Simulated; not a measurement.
# I(V) of Fe(100) + 1 ML F (top) / vacuum / Fe(100), part 2 of 2

Aim: the current through Fe(100) + 1 ML F (top) / vacuum / Fe(100) against voltage, with the density solved under bias.

unnamed code; plane-wave DFT, PBE, PAW files, collinear spin; relaxation of a short slab with its outermost layers held (the session's first sound run).

So far. Step 2 (Relaxing the junction's middle): The largest force component on a free atom ends at 0.0089 eV/Å, under the tolerance of 0.03, after 6 steps.

### Step 3. Current against voltage

Bulk layers are now laid under and over the relaxed middle, so that the leads repeat exactly. The density is solved on a 7×7 mesh with one point along the slab's normal, since vacuum closes the cell; the transmission takes a finer 14×14 mesh, because tunnelling weighs small parts of the zone. The current is taken at 300 K, and the energy step of 0.036 eV resolves that Fermi function; the density is filled with the wider smearing of 0.1 eV, which the coarser mesh needs. The outer part of each lead acts as a reservoir. Both signs of the bias are run because the two electrodes differ.

This step: plane-wave DFT, PBE, PAW files, collinear spin; density and current solved under bias between two reservoirs (Landauer), middle relaxed in a short slab, bulk layers laid on.

System of this step: Fe(100) + 1 ML F (top) / vacuum / Fe(100). The cell holds 32 atoms: 31 Fe and 1 F. Cell: a = 2.866 Å, b = 2.866 Å, c = 61.477 Å, α = 90.0°, β = 90.0°, γ = 90.0°. It derives from Fe. Regions: left lead, 17 atoms (16 Fe and 1 F); right lead, 15 atoms (15 Fe). Vacuum lies along c.

File input.yaml:

```yaml
crystal:
  lattice:
    - [2.8665, 0.0, 0.0]
    - [0.0, 2.8665, 0.0]
    - [0.0, 0.0, 61.4773468612]
  atoms:
    - { symbol: Fe, position: [0.5, 0.5, 0.113863079], spin: 3.0 }
    - { symbol: Fe, position: [0.0, 0.0, 0.1371765444], spin: 3.0 }
    - { symbol: Fe, position: [0.5, 0.5, 0.1604900098], spin: 3.0 }
    - { symbol: Fe, position: [0.0, 0.0, 0.1838034752], spin: 3.0 }
    - { symbol: Fe, position: [0.5, 0.5, 0.2071169406], spin: 3.0 }
    - { symbol: Fe, position: [0.0, 0.0, 0.230430406], spin: 3.0 }
    - { symbol: Fe, position: [0.5, 0.5, 0.2537438715], spin: 3.0 }
    - { symbol: Fe, position: [0.0, 0.0, 0.2770573369], spin: 3.0 }
    - { symbol: Fe, position: [0.5, 0.5, 0.3003708023], spin: 3.0 }
    - { symbol: Fe, position: [0.0, 0.0, 0.3236842677], spin: 3.0 }
    - { symbol: Fe, position: [0.5, 0.5, 0.3469977331], spin: 3.0 }
    - { symbol: Fe, position: [0.0, 0.0, 0.3703111986], spin: 3.0 }
    - { symbol: Fe, position: [0.5, 0.5, 0.393624664], spin: 3.0 }
    - { symbol: Fe, position: [0.0, 0.0, 0.4169381294], spin: 3.0 }
    - { symbol: Fe, position: [0.5, 0.5, 0.4402614414], spin: 3.0 }
    - { symbol: Fe, position: [0.0, 0.0, 0.4649691943], spin: 3.0 }
    - { symbol: F, position: [0.0, 0.0, 0.493471341] }
    - { symbol: Fe, position: [0.0, 0.0, 0.5604542933], spin: 3.0 }
    - { symbol: Fe, position: [0.5, 0.5, 0.5830618706], spin: 3.0 }
    - { symbol: Fe, position: [0.0, 0.0, 0.606375336], spin: 3.0 }
    - { symbol: Fe, position: [0.5, 0.5, 0.6296888014], spin: 3.0 }
    - { symbol: Fe, position: [0.0, 0.0, 0.6530022669], spin: 3.0 }
    - { symbol: Fe, position: [0.5, 0.5, 0.6763157323], spin: 3.0 }
    - { symbol: Fe, position: [0.0, 0.0, 0.6996291977], spin: 3.0 }
    - { symbol: Fe, position: [0.5, 0.5, 0.7229426631], spin: 3.0 }
    - { symbol: Fe, position: [0.0, 0.0, 0.7462561285], spin: 3.0 }
    - { symbol: Fe, position: [0.5, 0.5, 0.769569594], spin: 3.0 }
    - { symbol: Fe, position: [0.0, 0.0, 0.7928830594], spin: 3.0 }
    - { symbol: Fe, position: [0.5, 0.5, 0.8161965248], spin: 3.0 }
    - { symbol: Fe, position: [0.0, 0.0, 0.8395099902], spin: 3.0 }
    - { symbol: Fe, position: [0.5, 0.5, 0.8628234556], spin: 3.0 }
    - { symbol: Fe, position: [0.0, 0.0, 0.886136921], spin: 3.0 }
magnetization:
  spin_polarized: true
kpoints:
  mp_grid: { grid: [7, 7, 1] }
hamiltonian:
  xc: pbe
scf:
  occupations: { method: fermi_dirac, width: 0.1 }
  max_iter: 80
output:
  current_voltage:
    leads: [[5, 7], [25, 27]]
    bias: [0.5, -0.5, 1.0, -1.0]
    kmesh: [14, 14]
    de: 0.036
    electrode_ends: [16, 17]
  write_potential: true
  write_density: true
  volumetric_format: npy
  elf: true
```

Launch:

```sh
> dft run input.yaml --threads 8 --pin off --max-ram 15360MiB --backend cpu --events-out ev --progress --plain --runs-dir out
```

Numbers of over 12 decimals in the logs are rounded to 6 here.

Log:

```text
[...]
Crystal: 32 atoms, lattice volume = 505.148 Å³
Basis set: ecut = 420 eV, 9873 PW (Γ)
Bands: 358, of which v1, the nominal top of the filled ones, is band 252 counted from 1 (251 counted from 0)
Symmetry: 8 space group operations
[...]
k-points: 10 of 49
[...]
Starting moments: Σ|m| = 93 μB on 31 of 32 sites
[...]
SCF iter   1: F=—  HF=-139700.521581 eV  |F-HF|=—  |Δ(HF+E_count)|=         —  Δρ=8.31e-2 (↑8.31e-2 ↓5.61e-2)  dr2=1.13e2  dr2_m=1.26e1  M=73.655 μB ∫|m|=74.837 μB  β_m=0.30  ethr=3.10e-3  ⟨swp⟩=6.8  Hψ=28776  notcnv=0  defer=469
[...]
SCF iter  16: F=-139698.979666 eV  HF=-139698.979666 eV  |F-HF|=3.56e-8  |Δ(HF+E_count)|=   5.24e-9  Δρ=1.30e-6 (↑1.30e-6 ↓7.30e-7)  dr2=3.81e-8  dr2_m=1.18e-9  M=73.737 μB ∫|m|=77.441 μB  ethr=1.70e-11  ⟨swp⟩=11.8  Hψ=40818  notcnv=0
SCF 1 converged in 16 iterations: F = -139698.979666 eV  dr2 = 3.81e-8
[...]
bias +0 V, iteration  1: dr2 2.56e-1 eV, mean Fermi level 11.8767 eV
bias +0 V, iteration  2: dr2 1.21e-1 eV, mean Fermi level 11.8785 eV
bias +0 V, iteration  3: dr2 3.06e-3 eV, mean Fermi level 11.8771 eV
bias +0 V, iteration  4: dr2 4.58e-4 eV, mean Fermi level 11.8803 eV
bias +0 V, iteration  5: dr2 9.16e-4 eV, mean Fermi level 11.8785 eV
bias +0 V, iteration  6: dr2 4.06e-4 eV, mean Fermi level 11.8796 eV
bias +0 V, iteration  7: dr2 3.11e-4 eV, mean Fermi level 11.8787 eV
bias +0 V, iteration  8: dr2 3.91e-5 eV, mean Fermi level 11.8797 eV
bias +0 V, iteration  9: dr2 7.52e-5 eV, mean Fermi level 11.8793 eV
bias +0 V, iteration 10: dr2 1.38e-5 eV, mean Fermi level 11.8794 eV
bias +0 V, iteration 11: dr2 2.77e-6 eV, mean Fermi level 11.8794 eV
bias +0 V, iteration 12: dr2 2.69e-7 eV, mean Fermi level 11.8794 eV
bias +0 V, iteration 13: dr2 1.61e-7 eV, mean Fermi level 11.8795 eV
bias +0 V, iteration 14: dr2 2.54e-7 eV, mean Fermi level 11.8794 eV
bias +0 V, iteration 15: dr2 7.82e-8 eV, mean Fermi level 11.8795 eV
bias +0.5 V, iteration  1: dr2 1.21e3 eV, mean Fermi level 11.9074 eV
bias +0.5 V, iteration  2: dr2 1.31e2 eV, mean Fermi level 11.8630 eV
bias +0.5 V, iteration  3: dr2 1.87e1 eV, mean Fermi level 11.8684 eV
bias +0.5 V, iteration  4: dr2 7.56e-1 eV, mean Fermi level 11.8800 eV
bias +0.5 V, iteration  5: dr2 5.07e-1 eV, mean Fermi level 11.8674 eV
bias +0.5 V, iteration  6: dr2 1.46e-1 eV, mean Fermi level 11.8796 eV
bias +0.5 V, iteration  7: dr2 2.43e-1 eV, mean Fermi level 11.8629 eV
bias +0.5 V, iteration  8: dr2 2.40e-1 eV, mean Fermi level 11.8701 eV
bias +0.5 V, iteration  9: dr2 8.31e-3 eV, mean Fermi level 11.8707 eV
bias +0.5 V, iteration 10: dr2 3.52e-3 eV, mean Fermi level 11.8724 eV
bias +0.5 V, iteration 11: dr2 2.37e-3 eV, mean Fermi level 11.8716 eV
bias +0.5 V, iteration 12: dr2 4.11e-3 eV, mean Fermi level 11.8716 eV
bias +0.5 V, iteration 13: dr2 8.20e-4 eV, mean Fermi level 11.8718 eV
bias +0.5 V, iteration 14: dr2 2.43e-4 eV, mean Fermi level 11.8718 eV
bias +0.5 V, iteration 15: dr2 8.04e-5 eV, mean Fermi level 11.8717 eV
bias +0.5 V, iteration 16: dr2 6.62e-5 eV, mean Fermi level 11.8721 eV
bias +0.5 V, iteration 17: dr2 5.86e-5 eV, mean Fermi level 11.8719 eV
bias +0.5 V, iteration 18: dr2 2.14e-5 eV, mean Fermi level 11.8719 eV
bias +0.5 V, iteration 19: dr2 3.88e-6 eV, mean Fermi level 11.8719 eV
bias +0.5 V, iteration 20: dr2 2.42e-7 eV, mean Fermi level 11.8719 eV
bias +0.5 V, iteration 21: dr2 4.97e-7 eV, mean Fermi level 11.8719 eV
bias +0.5 V, iteration 22: dr2 1.29e-6 eV, mean Fermi level 11.8719 eV
bias +0.5 V, iteration 23: dr2 9.52e-7 eV, mean Fermi level 11.8719 eV
bias +0.5 V, iteration 24: dr2 1.94e-7 eV, mean Fermi level 11.8719 eV
bias +0.5 V, iteration 25: dr2 4.43e-8 eV, mean Fermi level 11.8719 eV
[...]
bias +1 V, iteration 12: dr2 8.11e-8 eV, mean Fermi level 11.8642 eV
bias -1 V, iteration  1: dr2 1.04e-2 eV, mean Fermi level 11.8955 eV
bias -1 V, iteration  2: dr2 1.85e-3 eV, mean Fermi level 11.8947 eV
bias -1 V, iteration  3: dr2 1.71e-4 eV, mean Fermi level 11.8944 eV
bias -1 V, iteration  4: dr2 1.12e-4 eV, mean Fermi level 11.8946 eV
bias -1 V, iteration  5: dr2 7.13e-5 eV, mean Fermi level 11.8943 eV
bias -1 V, iteration  6: dr2 3.70e-5 eV, mean Fermi level 11.8945 eV
bias -1 V, iteration  7: dr2 2.17e-5 eV, mean Fermi level 11.8944 eV
bias -1 V, iteration  8: dr2 4.73e-6 eV, mean Fermi level 11.8945 eV
bias -1 V, iteration  9: dr2 2.06e-6 eV, mean Fermi level 11.8944 eV
bias -1 V, iteration 10: dr2 1.61e-7 eV, mean Fermi level 11.8944 eV
bias -1 V, iteration 11: dr2 4.14e-8 eV, mean Fermi level 11.8944 eV
transmission: 232 of 2304 steps passed
transmission: 472 of 2304 steps passed
[...]
transmission: 2304 of 2304 steps passed
[...]
SCF converged after 16 iterations
Magnetization: 73.7373 μB (288.3686 up, 214.6314 down)
Absolute magnetization: 77.4431 μB (∫|ρ↑−ρ↓|, with the PAW one-centre terms)
[...]
Per-site moments (μB) at R_I (Å): [(2.983899, 1.024016), (2.416636, 1.024016), (2.413453, 1.024016), (2.293850, 1.024016), (2.297101, 1.024016), (2.276788, 1.024016), (2.279487, 1.024016), (2.268673, 1.024016), (2.275678, 1.024016), (2.274833, 1.024016), (2.285431, 1.024016), (2.259133, 1.024016), (2.277248, 1.024016), (2.233173, 1.024016), (2.451638, 1.024160), (2.669060, 0.722797), (0.167171, 0.722797), (3.000569,  [...]
Free energy (F): -139698.979666 eV
[...]
Internal energy: -139697.936586 eV  (E = F + TS)
E sigma→0 (E₀):  -139698.458126 eV
Entropy (-TS):   -1.043080 eV (-32.596 meV/atom)
Fermi energy:    11.873075 eV
[...]
--- Band table (eV; the first three rows and the last of 20) ---
  k-point 0 ↑: bands = [... 248 lower, 10.6599, 10.7515, 10.7537, 10.7602, 10.7602, 10.7619, 10.8104, 10.8109, ... 102 higher]
  k-point 1 ↑: bands = [... 248 lower, 10.6317, 10.6359, 10.6491, 10.7141, 10.7168, 10.7614, 10.8134, 10.8192, ... 102 higher]
  k-point 2 ↑: bands = [... 248 lower, 10.6538, 10.6568, 10.6741, 10.6909, 10.7288, 10.7316, 10.7336, 10.7338, ... 102 higher]
  k-point 9 ↓: bands = [... 248 lower, 13.8073, 13.8085, 13.8183, 13.8248, 13.8347, 13.8376, 13.8398, 13.8461, ... 102 higher]
--- Current–voltage curve ---
  leads      : [5, 7] from 7.00 to 27.07 and [25, 27] from 35.85 to 54.48 Å, reservoirs outside 19.77 and 42.62
  electrodes : end at 30.34 and 34.46 Å
  density    : 380 bands, filled at a thermal energy of 1.000e-1 eV; current at 300 K
  bias (V)   current (A)   every other point   every other energy   edges, levels   drop (V)   electrons moved   misfit (meV)   iterations
        +0      0.0000e0            0.0000e0             0.0000e0        0.0000e0     +0.000            0.00e0           44.6   15
      +0.5     1.5260e-7           1.4896e-7            1.5326e-7       2.5900e-8     +0.499           7.94e-3           44.9   25
      -0.5    -8.5741e-8          -8.6205e-8           -8.5786e-8       9.4403e-9     -0.499          -8.01e-3           45.2   10
        +1     4.7628e-7           4.7124e-7            4.7547e-7       1.5184e-8     +0.997           1.58e-2           44.9   12
        -1    -1.5986e-7          -1.5391e-7           -1.5786e-7       8.7404e-9     -0.998          -1.61e-2           45.7   11
  At 0 V the conductance is 2.0475e-7 S, 2.4918e12 S/m².
```

The job ended after 48 min (8 threads of Arm Neoverse V1, shared host; peak memory 9.5 GiB; 5.7 h of CPU time).

This step gave:

* free energy: -139698.9797 eV
* energy at zero smearing: -139698.4581 eV
* Fermi energy: 11.87 eV
* magnetization: 73.74 μB
* absolute magnetization: 77.44 μB
* conductance at 0 V: 2.49e12 S/m²
* conductance at 0 V per cell: 0.002643 G₀
* current at 0.5 V: 1.53e-7 A
* voltage drop at 0.5 V: 0.4991 V
* current at -0.5 V: -8.57e-8 A
* voltage drop at -0.5 V: -0.4993 V
* current at 1 V: 4.76e-7 A
* voltage drop at 1 V: 0.9968 V
* current at -1 V: -1.60e-7 A
* voltage drop at -1 V: -0.9984 V
* cell area: 8.217 Å²

Cell area 8.217 Å². Table of current through one cell by bias:

```csv
bias (V),I (nA),current ampere up (nA),current_ampere down (nA)
-1.000,-160,-146,-13.5
-0.500,-85.7,-82.3,-3.40
0.000,0,0,0
0.500,153,136,16.4
1.000,476,454,22.2
```

Curves for up to five of the biases; the window between the two Fermi levels is ±V/2. The transmission per spin, zone mean, spin up by energy, zero at the mean Fermi level; read off at these points:

```csv
energy (eV),0 V,0.5 V,-0.5 V,1 V,-1 V
-0.792,-,-,-,0.00865,0.00379
-0.720,-,-,-,0.00799,0.00383
-0.648,-,-,-,0.00775,0.00227
-0.612,-,-,-,0.00769,0.00100
-0.540,-,0.0148,0.00429,0.00692,0.00348
-0.468,-,0.0120,0.00421,0.00942,0.00374
-0.396,-,0.0126,0.00431,0.0173,0.00327
-0.360,-,0.0123,0.00412,0.0154,0.00309
-0.288,0.00566,0.00957,0.00414,0.0171,0.00283
-0.216,0.00549,0.00856,0.00429,0.0154,0.00328
-0.144,0.00544,0.00760,0.00411,0.0149,0.00348
-0.108,0.00514,0.00714,0.00405,0.0214,0.00353
-0.036,0.00513,0.00652,0.00368,0.0123,0.00370
0.000,0.00504,0.00714,0.00414,0.0110,0.00376
0.036,0.00526,0.00665,0.00434,0.0103,0.00385
0.108,0.00485,0.00560,0.00458,0.00984,0.00393
0.144,0.00474,0.00638,0.00446,0.00866,0.00404
0.180,0.00507,0.00622,0.00455,0.00879,0.00403
0.216,0.00457,0.00614,0.00462,0.00807,0.00412
0.252,0.00541,0.00613,0.00448,0.00782,0.00422
0.288,0.00534,0.00627,0.00472,0.00770,0.00428
0.360,-,0.00605,0.00466,0.00751,0.00434
0.396,-,0.00587,0.00468,0.00710,0.00444
0.468,-,0.00589,0.00557,0.00700,0.00457
0.540,-,0.00615,0.00533,0.00699,0.00470
0.612,-,-,-,0.00675,0.00493
0.648,-,-,-,0.00670,0.00457
0.720,-,-,-,0.00672,0.00543
0.792,-,-,-,0.00692,0.00530
```

Curves for up to five of the biases; the window between the two Fermi levels is ±V/2. Transmission per spin, zone mean, spin down against energy, zero at the mean Fermi level; read off at these points:

```csv
energy (eV),0 V,0.5 V,-0.5 V,1 V,-1 V
-0.792,-,-,-,3.7e-4,1.4e-4
-0.720,-,-,-,1.7e-4,1.1e-4
-0.648,-,-,-,1.7e-4,5.8e-5
-0.612,-,-,-,1.9e-4,5.0e-5
-0.540,-,4.3e-4,2.9e-4,2.7e-4,2.7e-5
-0.468,-,3.2e-4,2.7e-4,5.3e-4,3.0e-5
-0.396,-,2.7e-4,2.5e-4,0.00170,6.9e-5
-0.360,-,2.5e-4,2.6e-4,5.3e-4,8.7e-5
-0.288,4.1e-4,3.6e-4,1.8e-4,3.5e-4,1.2e-4
-0.216,2.1e-4,9.7e-4,1.6e-4,9.9e-4,2.4e-4
-0.144,1.9e-4,0.00205,1.1e-4,4.6e-4,3.3e-4
-0.108,1.7e-4,3.2e-4,1.1e-4,6.1e-4,2.6e-4
-0.036,1.5e-4,2.2e-4,1.4e-4,1.3e-4,2.0e-4
0.000,1.4e-4,3.0e-4,1.7e-4,1.6e-4,1.9e-4
0.036,1.5e-4,5.1e-4,1.8e-4,5.9e-5,1.3e-4
0.072,2.7e-4,1.8e-4,2.0e-4,1.7e-4,5.1e-4
0.108,1.9e-4,4.4e-4,2.0e-4,2.3e-4,2.3e-4
0.144,1.7e-4,0.00105,1.3e-4,2.5e-4,2.3e-4
0.180,5.1e-4,4.9e-5,1.1e-4,2.7e-4,4.9e-4
0.216,3.0e-4,4.2e-5,1.2e-4,1.7e-4,2.5e-4
0.288,4.2e-4,2.6e-5,9.8e-5,2.3e-4,2.4e-4
0.360,-,6.3e-5,6.0e-4,3.1e-4,2.5e-4
0.396,-,3.0e-5,3.6e-4,2.3e-4,3.7e-4
0.468,-,6.3e-5,3.5e-4,2.0e-4,8.1e-4
0.540,-,1.5e-4,5.3e-4,1.6e-4,0.00566
0.612,-,-,-,2.3e-4,0.00279
0.648,-,-,-,3.9e-4,0.00127
0.720,-,-,-,6.6e-4,0.00142
0.792,-,-,-,4.3e-4,0.00203
```

Open channels of the leads at 0 V, zone mean against energy, zero at the Fermi level:

```csv
energy (eV),channels left up,channels_left down,channels right up,channels_right down
-0.288,2.17,1.32,2.17,1.28
-0.252,2.32,1.07,2.30,1.07
-0.216,2.17,1.03,2.17,1.01
-0.180,2.19,1.01,2.11,1.01
-0.144,2.13,1.03,2.13,1.03
-0.108,2.01,0.990,2.01,0.949
-0.072,1.99,0.949,1.99,0.949
-0.036,2.01,0.949,2.01,0.949
0.000,1.97,0.990,1.97,0.990
0.036,2.01,0.949,1.85,0.949
0.072,1.79,0.949,1.77,0.898
0.108,1.59,0.806,1.59,0.806
0.144,1.34,0.806,1.34,0.765
0.180,1.26,0.806,1.26,0.806
0.216,1.20,0.847,1.20,0.847
0.252,1.20,0.867,1.20,0.847
0.288,1.10,0.888,1.06,0.888
```

The Hartree potential energy less that at 0 V, planar mean by z:

```csv
z (Å),0.5 V (eV),-0.5 V (eV),1 V (eV),-1 V (eV)
0.0,-0.00751,0.00798,-0.0145,0.0164
2.5,0.112,-0.112,0.224,-0.222
5.0,0.223,-0.223,0.446,-0.445
7.5,0.242,-0.242,0.485,-0.485
10.0,0.242,-0.243,0.485,-0.485
12.5,0.242,-0.242,0.484,-0.485
15.0,0.242,-0.242,0.484,-0.485
17.5,0.241,-0.242,0.482,-0.485
20.0,0.242,-0.242,0.482,-0.485
22.5,0.242,-0.242,0.483,-0.485
25.0,0.242,-0.242,0.482,-0.485
27.5,0.241,-0.242,0.482,-0.484
30.0,0.193,-0.194,0.383,-0.389
32.5,-0.119,0.123,-0.235,0.248
35.0,-0.258,0.258,-0.515,0.515
37.5,-0.257,0.257,-0.514,0.514
40.0,-0.257,0.257,-0.514,0.514
42.5,-0.257,0.257,-0.515,0.514
45.0,-0.257,0.257,-0.514,0.513
47.5,-0.257,0.258,-0.514,0.515
50.0,-0.257,0.258,-0.515,0.515
52.5,-0.258,0.258,-0.515,0.515
55.0,-0.260,0.260,-0.520,0.520
57.5,-0.197,0.196,-0.391,0.393
60.0,-0.0782,0.0786,-0.155,0.157
```

Spin density in the ca plane at fractional y = 0.000, with atoms of Fe and F within 0.2 Å of it.

Ten even steps from '0' (0.0 e/Å³) to '9' (6.2 e/Å³), each cell a mean:
```
00134100001441000014620000000000000363000014
00001000000110000001100000000000000010000000
00000000000000000000000000000000000000000000
00000000000000000000000000000000000000000000
00000000000000000000000000000000000000000000
00000000000000000000000000000000000000000000
00022000000220000002310000000000000231000002
00157200001662000017930000000000001594000016
```
Columns run along c (16.0 Å, from fractional 0.35 to 0.61 of the cell), rows up along a (2.9 Å). Atoms in or near the plane, at fractional coordinates: Fe at (0.37, 0.00), Fe at (0.42, 0.00), Fe at (0.46, 0.00), F at (0.49, 0.00), Fe at (0.56, 0.00), Fe at (0.61, 0.00).

ELF of down spins in the ca plane at fractional y = 0.000, with atoms of Fe and F within 0.2 Å of it. It is the smooth field of the valence electrons, not physical close to the nuclei.

Ten even steps from '0' (0.00) to '9' (0.87), each cell a mean:
```
41388513414884134138962888973000003896134138
53233225532332255313412788851000001342255323
55311245553113555542101344310000000113555531
55544555555445555676310000000000012346655554
55432455554334555664200122100000011234655543
54211135542112355422101577631000000122355421
52366414523663145226742889962000002674145226
41499613314995134159973867973000004998234149
```
Columns run along c (16.0 Å, from fractional 0.35 to 0.61 of the cell), rows up along a (2.9 Å). Atoms in or near the plane, at fractional coordinates: Fe at (0.37, 0.00), Fe at (0.42, 0.00), Fe at (0.46, 0.00), F at (0.49, 0.00), Fe at (0.56, 0.00), Fe at (0.61, 0.00).

Electrostatic potential energy in the ca plane at fractional y = 0.000, with atoms of Fe and F within 0.2 Å of it. With pseudopotentials it is smooth inside the atoms' cores, unlike the true potential.

Ten even steps from '0' (-44 eV) to '9' (19 eV), each cell a mean:
```
97300268973002799730016522699999984001589730
98633589986335899863358877999999986434789863
99877899998778999987789999999999998778899987
99999999999999999999899999999999999889999999
99988899999888999998889999999999998888999998
98765789987557899876578999999999987656899876
98411379984114799841137744799999985212689841
97200168872002689720016412599999973000588720
```
Columns run along c (16.0 Å, from fractional 0.35 to 0.61 of the cell; values clipped at the 3rd and 97th percentile), rows up along a (2.9 Å). Atoms in or near the plane, at fractional coordinates: Fe at (0.37, 0.00), Fe at (0.42, 0.00), Fe at (0.46, 0.00), F at (0.49, 0.00), Fe at (0.56, 0.00), Fe at (0.61, 0.00).

The biased cycles converged, and the potential of a lead differs from one period to the next by at most 46 meV, within some hundredths of an eV as wanted.

By hand: at 1 V the transmission averages 0.00627 per spin between −V/2 and V/2, so I ≈ G0 T V = 7.748×10⁻⁵ S × 0.00627 × 1 V = 4.9e-7 A, against 4.8e-7 A from the program's sum.

### Step 4. Slope of the curve

This step: plane-wave DFT, PBE, PAW files, collinear spin; density and current solved under bias between two reservoirs (Landauer), differences of the sweep.

dI/dV by differences against bias:

```csv
bias (V),dI/dV by differences (G0 a cell)
-0.750,0.00191
-0.250,0.00221
0.250,0.00394
0.750,0.00835
```

Rectification, by row:

```csv
|V| (V),I(+V) / |I(-V)|
0.5,1.78
1,2.979
```

### Step 5. Results

| Quantity | Value |
| --- | --- |
| conductance at 0 V | 2.5e12 S/m² |
| current density at -1 V | -1.95e12 A/m² |
| current density at -0.5 V | -1.04e12 A/m² |
| current density at 0.5 V | 1.86e12 A/m² |
| current density at 1 V | 5.80e12 A/m² |
| voltage drop at 1 V | 0.997 V |

What this shows: The junction passes 5.8e12 A/m² at 1 V and has a conductance of 2.5e12 S/m² at 0 V. With 0.0026 G0 per surface cell the junction is in the tunnelling regime. 99.7 % of the bias falls between the cuts in the two leads at 1 V, the rest at the reservoirs. From 0.5 to 1 V in size, I/V changes by a factor of 1.6 on the positive branch (superlinear) and 0.93 on the negative one (near linear). The conductance at 0 V is 0.67 times I/V at 0.5 V: the 0 V transmission averaged over ±0.25 eV is 0.0027; the step from there to 0.0039 is the change of the transmission under bias. At ±1 V the current is 3.0 times larger when the lower lead has the higher Fermi level, and the half mesh gives the same sense (3.1). On every other k-point the current differs by up to 3.7 % (at -1 V), a sign, though no proof, that the mesh serves. After relaxation the F layer stands 1.8 Å over the lower face and 4.1 Å under the upper one. A full monolayer in a 1×1 cell is an idealisation; many of these adsorbates order at lower coverage. One magnetic start was tried, and the two spins conduct in parallel without mixing.

[Logs are printed without paths, hosts, clocks, repeated set-up lines and the standing remarks that a program may print on its own settings, such as how far it seeks lower states.]

[Hosts, paths, dates, database ids (printed as entryN), source tags and the programs' standing remarks are cut or masked in the printed files.]
